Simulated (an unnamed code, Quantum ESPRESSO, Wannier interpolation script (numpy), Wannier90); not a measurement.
# 1 ML Cr on Nb(001), 1 substrate layers: anisotropy of the anomalous Hall effect, part 2 of 2

The moments of 1 ML Cr on Nb(001), 1 substrate layers are set along different axes. Does the Hall vector follow them, and does its size change?

unnamed code; PBE, plane waves, spinors with spin–orbit coupling; Wannier interpolation.

So far. Step 4 (Interpolation on dense meshes): On the meshes from coarse to fine the spin Hall component z:xy at 300 K reads 0.414, 0.331 and 0.259 (hbar/e) e²/h. The last step changes it by about 28 %, so the sum is not converged. Step 5 (Self-consistent run, the unnamed code): The run ends ferrimagnetic, in the typed pattern.

## (6) Wannier functions

Level of this step: PBE plane-wave DFT on spinors with spin-orbit coupling, norm-conserving fully relativistic potentials; Wannier functions (unnamed code).

The Wannier step is made anew for this run.

Trial orbitals: Nb 5s, Nb 5p, Nb 4d, Cr 4s, Cr 4p and Cr 3d (36 spinor functions). The windows are counted from the Fermi energy of the run before: outer to 38.0 eV above it, frozen to 3.0 eV.

The input, input.yaml:

```yaml
crystal:
  lattice:
    - [3.3279, 0.0, 0.0]
    - [0.0, 3.3279, 0.0]
    - [0.0, 0.0, 15.366202]
  atoms:
    - { symbol: Nb, position: [0.0, 0.0, 0.455545] }
    - { symbol: Cr, position: [0.5, 0.5, 0.544455], spin: 2.5, spin_axis: [1.0, 0.0, 0.0] }
kpoints:
  mp_grid: { grid: [6, 6, 1] }
scf:
  occupations: { method: fermi_dirac, width: 0.05 }
  n_extra_bands: 27
  max_iter: 120
hamiltonian:
  xc: pbe
  pseudopotentials: { kind: nc_fr }
magnetization:
  noncollinear: true
  spin_orbit: true
basis:
  ecutwfc: 1020.0
checkpoint:
  read: ck
  post_process_only: true
output:
  wannier:
    kmesh: [4, 4, 1]
    projections:
      - { species: Nb, l: s, shell: 5 }
      - { species: Nb, l: p, shell: 5 }
      - { species: Nb, l: d, shell: 4 }
      - { species: Cr, l: s, shell: 4 }
      - { species: Cr, l: p, shell: 4 }
      - { species: Cr, l: d, shell: 3 }
    seedname: w
    disentanglement:
      window: [-4.45, 38.36]
      frozen_window: [-4.45, 3.36]
      conv_tol: 1.0e-07
      mix: 1.0
    minimise: true
    conv_tol: 1.0e-05
    max_iter: 1500
    write_tb: true
    ahc: { kmesh: [16, 16, 1], sigma_tolerance_s_per_cm: 25.0 }
```

Run with:

```bash
dft run input.yaml --threads 2 --pin off --max-ram 6144MiB --backend cpu --events-out ev --progress --plain --runs-dir out
```

Numbers of over 12 decimals in the logs are rounded to 6 here.

The log of the run:

```text
Warning: basis.ecutwfc = 1020 eV is below the records' recommended 1278.935154 eV, and the density's cutoff is lower with it unless basis.ecutrho_ratio is high enough to keep the records' density cutoff: compare with a run at a higher cutoff
Nb: the file doesn't list 5p, so it is added from the neutral free atom
Cr: the file doesn't list 4p, so it is added from the neutral free atom
[...]
Wannier search: line search 1 of at most 1500: gauge-dependent spread (as the search counts it) 23.6513205 Å², largest recent change 1.8e1 Å² and fall left 6.7e-1 Å² against conv_tol 1.0e-5 Å², 0 stops escaped
Error: SIGTERM received: the Wannier search was stopped at its caller's word behind line search 1: <dir> holds where it stood, and nothing that is built on its gauge is written. To search again, run a new deck (if it sets checkpoint.write, name a new directory there)
[key lines of the parts left out:]
Magnetization: |M| = 1.1912 μB,  M = (+1.1912, -0.0000, -0.0000) μB
Free energy (F): -4112.726413 eV
Fermi energy:    0.363667 eV
```

Wall time 16 min (2 threads of Arm Neoverse V2, shared host); peak memory 3.8 GiB.

The run was cut off at its time limit.

The program's message: “Error: SIGTERM received: the Wannier search was stopped at its caller's word behind line search 1: <dir> holds where it stood, and nothing that is built on its gauge is written. To search again, run a …”

The step ended without the program's own results, at its time limit. The overlaps were written before that, so the next step builds its model from them.

## (7) Berry-phase sums

The script again builds its own model from the overlaps and sums it.

The input, berry.in:

```
seed = w
model = projections
fermi_energy = 0.36367
temperature = 300
threads = 2
electrons = 11
moments = -1.039 0.000 -0.000  2.627 -0.000 0.000
meshes = 48 48 1  104 104 1  156 156 1
reduce_mesh = true
outer_window = -4.45 38.01
frozen_window = -4.45 3.36
subspace_iterations = 15
spread_steps = 150
start = atomic
broadening = 0.2
plane = -0.5 -0.5 -0.0  1 0 0  0 1 0
plane_points = 61
node_window = 0.2
node_mesh = 14
tight_binding_limit = true
bands_file = bands.tsv
path = 0 0 0  0 0.5 0  0.5 0.5 0  0 0 0
check_window = 1.5
```

Run with:

```bash
python berry.py berry.in
```

The log of the run:

```text
Wannier interpolation of Berry-phase quantities

 bands 230, functions 36, k-points 16 (4 4 1), neighbours 6
 states in the outer window: 190 to 213; frozen: 19 to 23
 subspace: Omega_I = 35.0059 A^2 after 15 iterations; least singular value of the projections 7.97e-02; spread descent 150 steps; share on the trial orbitals 0.9460
 total spread 44.5166 A^2
   n      centre (A)                     spread (A^2)
   1   -0.0006   -0.0003    7.7316     1.2442
   2    0.0005   -0.0025    7.7312     1.2439
   3    0.0196    0.0791    5.6567     1.8921
   4   -0.0204    0.0720    5.6561     1.8917
   5   -0.7772   -0.0572    6.6971     1.4998
   6    0.7765   -0.0496    6.6970     1.5007
[...]
sums are averaged over 4 operations of the point group (2 with time reversal)
 Fermi level of the model for 11 electrons at 300 K: 0.3505 eV (-13 meV from the typed one)

 bands on the path within 1.5 eV of the Fermi level: miss against the run's own, r.m.s. 11.4 meV, largest 53 meV (934 levels)
 model ready after 12 s

 anomalous Hall conductivity at the Fermi level (S/cm)
   mesh            T = 0: yz          zx          xy    |  T: yz          zx          xy       seconds   points summed
   48   48    1         -3.1         0.0         0.0  |        -4.4         0.0         0.0       2.7      2304
  104  104    1         -3.7         0.0         0.0  |        -4.8         0.0         0.0       6.7      5824
  156  156    1         -3.7         0.0         0.0  |        -4.8         0.0         0.0      14.4     12480
 mesh 48 48 1: spin Hall z:xy x:yz y:zx      -9.9      -0.5      10.8; orbital     615.3      81.7     291.6; Nernst  -0.012   0.000   0.000
 mesh 104 104 1: spin Hall z:xy x:yz y:zx      -8.4      -0.6       9.9; orbital     542.5      81.8     286.3; Nernst  -0.026   0.000   0.000
 mesh 156 156 1: spin Hall z:xy x:yz y:zx      -7.8      -0.6      10.1; orbital     530.4      81.8     277.1; Nernst  -0.024   0.000   0.000
 without the off-diagonal position elements, mesh 104 104 1, at T:        -4.9         0.0         0.0
 largest part removed by the averaging on the shifted mesh 48 48 1 (noise of model and mesh): ahc 5, shc 12, ohc 27

 at the Fermi level, T = 300 K: states below 11.000, density of states 2.952 /eV a cell
 anomalous Nernst conductivity yz zx xy (A/(m K)):    -0.024     0.000     0.000
 plasma energies xx yy zz (eV):    2.314    2.322    0.000
 spin moment of the model (muB):    1.204    0.000    0.000
 orbital moment about the atoms (muB):   0.0439   0.0000   0.0000
 spin Hall conductivity ((hbar/e) S/cm); rows current, columns field
   x         0.0        0.0        0.0
             0.0        0.0       -0.6
             0.0        1.6        0.0
   y         0.0        0.0        3.0
             0.0        0.0        0.0
            10.1        0.0        0.0
   z         0.0       -7.8        0.0
            -3.7        0.0        0.0
             0.0        0.0        0.0
 orbital (atom-centred) Hall conductivity ((hbar/e) S/cm); rows current, columns field
   x         0.0        0.0        0.0
             0.0        0.0       81.8
             0.0     -274.8        0.0
   y         0.0        0.0      -80.5
             0.0        0.0        0.0
           277.1        0.0        0.0
   z         0.0      530.4        0.0
          -553.3        0.0        0.0
             0.0        0.0        0.0
 Berry curvature dipole D_ab:   0.0000   0.0016   0.0000  -0.0027   0.0000   0.0000   0.0000   0.0000   0.0000

[...]
curvature map on 61 x 61 points: largest |Omega| x y z (A^2)        2.8        2.5       35.9

 touching points of neighbouring bands within 0.2 eV: 2 found (0 s; the search isn't exhaustive)
    k (fractional)              lower band  E-EF (eV)  Chern number
   0.4994  -0.0609   0.0000       11      -0.099 line or unresolved
  -0.4993   0.2126   0.0000       10      -0.171 line or unresolved

 done after 43 s
```

It took 43 s on 2 threads; peak memory 0.42 GiB; 75 s of CPU time.

The model follows the run's bands within 1.5 eV of the Fermi energy to 11 meV r.m.s. and 53 meV at worst, inside the 50 and 400 meV that were set as limits.

The magnetic point group allows no Hall current in the plane, so the Hall and Nernst sums vanish at every filling.

## (8) The runs together

| run | Hall conductance, xy (e²/h) | miss along the path near the Fermi energy, r.m.s. (eV) | core-minutes |
| --- | --- | --- | --- |
| spin along (0.00, 0.00, 1.00) | -0.948 | 0.0239 | – |
| spin along (1.00, 0.00, 0.00) | 0 | 0.0114 | 42 |

## (9) Outcome

```json
{"Hall conductance, xy, spin along (0.00, 0.00, 1.00)": "-0.948 e²/h, in doubt", "Hall conductance, xy, spin along (1.00, 0.00, 0.00)": "0 e²/h"}
```

What this shows: The sheet's Hall conductance is -0.948 e²/h with the spin along the normal and 0 e²/h with it in the plane, where the symmetry of this direction forbids it at every filling. In doubt for spin along (0.00, 0.00, 1.00): the Hall value (not converged in the mesh) and the spin Hall value (not converged in the mesh). The free energy is lowest for spin along (0.00, 0.00, 1.00), by 0.12 meV a cell; on these meshes that difference is a rough guide at best. Only the intrinsic part is computed; wherever there are carriers, scattering adds side-jump and skew parts of either sign. The typed magnetic state was kept; it was not shown to be the lowest, and a real sample may order otherwise. The atoms were not relaxed.

[Logs and program files are shortened in this print: banners, set-up blocks, solver, clock and traceback lines can be left out without a mark of their own.]

[Logs are printed without paths, hosts, clocks, repeated set-up lines and the standing remarks that a program may print on its own settings, such as how far it seeks lower states.]

[Hosts, paths, dates, database ids (printed as entryN), source tags and the programs' standing remarks are cut or masked in the printed files.]

[Where a cell is said to come from a database of computed structures, the database is the Materials Project.]

[Lattice constants of own cells that a recipe calls measured were typed without a cited source.]

[This study's Quantum ESPRESSO runs used version 7.5.]
